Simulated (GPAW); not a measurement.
# Calculated records

```xyz
13
Lattice="9.000 0.000 0.000 0.000 9.000 0.000 0.000 0.000 16.420" Properties=species:S:1:pos:R:3 subject="The basis that the transmission of a C chain with one O atom in line needs" method="GPAW LCAO, PAW setups; Landauer transmission from Green's functions with principal layers (ASE), zero bias (and 1 further level or step)" program="GPAW 26.7.0" settings_of_one_run="DZP basis, PBE, grid spacing 0.18 Å, smearing width 0.1 eV, energies (-3, 3, 0.075) eV, broadening 0.0001 eV, 1×1×5 SCF mesh, 22 k-points along the leads, period 5.12 Å, temperature 77 K, bias (0.1, 0.2, 0.5, 1, 1.5, 2) V" cost="6 runs, 2.8 min in all on 1 thread of Arm Neoverse V2, shared host (the runs of this entry)" notes="The geometry was built from estimated bond lengths and not relaxed, so the numbers describe this model structure. The currents use the zero-bias T(E) throughout, which holds only while the bias is small against the distance to the nearest feature." conductance="1.65 G₀" transmission_at_the_fermi_level_mean_of_the_spins="1.65" thermopower="about 0 (under 1.5 μV/K)"
C     4.500    4.500    0.640
C     4.500    4.500    1.920
C     4.500    4.500    3.200
C     4.500    4.500    4.480
C     4.500    4.500    5.760
C     4.500    4.500    7.040
O     4.500    4.500    8.210
C     4.500    4.500    9.380
C     4.500    4.500   10.660
C     4.500    4.500   11.940
C     4.500    4.500   13.220
C     4.500    4.500   14.500
C     4.500    4.500   15.780
```

[Logs are printed without paths, hosts, clocks, repeated set-up lines and the standing remarks that a program may print on its own settings, such as how far it seeks lower states.]

[Hosts, paths, dates, database ids (printed as entryN), source tags and the programs' standing remarks are cut or masked in the printed files.]
